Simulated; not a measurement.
1T-TaSeTe monolayer in a perpendicular field. The cell holds 3 atoms: 1 Te, 1 Ta and 1 Se. Cell: a = 3.550 Å, b = 3.550 Å, c = 21.498 Å, α = 90.0°, β = 90.0°, γ = 120.0°. Vacuum lies along c. The calculation used plane-wave DFT, PBE-D3(BJ), built-in PAW (and 1 further level or step), with cutoff 420 eV, 12×12×1 k-mesh, smearing width 0.05 eV, 1 layers, stack 1T-TaSeTe monolayer, PAW set soft 2 in one of its runs. The gap without field is none. The work function, upper face is 4.66 eV, the step between the vacuum levels is 0.487 eV and the equivalent conductor thickness, atoms held is 5.93 Å. It took 9 runs, 2.4 min in all on 4 threads of Arm Neoverse V2, shared host (the runs of this entry). The induced dipole equals that of a perfect conductor 5.93 Å thick, while the outer atoms lie 3.50 Å apart. The two faces differ: the vacuum level above lies 0.49 eV higher than the one below. The program's warnings: xc potential rough in thin density. There is no gap over 0.03 eV, with or without the field. The first relaxation ran with spin and lost its moment, and the later runs have none; other magnetic states were not tried. Spin-orbit coupling is left out, which matters for the bands of elements this heavy.

```
Te Ta Se
1.0
     3.55019    0.00000    0.00000
    -1.77509    3.07455    0.00000
     0.00000    0.00000   21.49796
Te Ta Se
1 1 1
Direct
  0.66667 0.33333 0.41864
  0.00000 0.00000 0.50696
  0.33333 0.66667 0.58136
```

[Logs are printed without paths, hosts, clocks, repeated set-up lines and the standing remarks that a program may print on its own settings, such as how far it seeks lower states.]

[Hosts, paths, dates, database ids (printed as entryN), source tags and the programs' standing remarks are cut or masked in the printed files.]

[Maps of the electrostatic potential energy from the program leave out the sawtooth potential of an applied field or a dipole correction, so their vacuum need not be flat; planar profiles and work functions include it.]
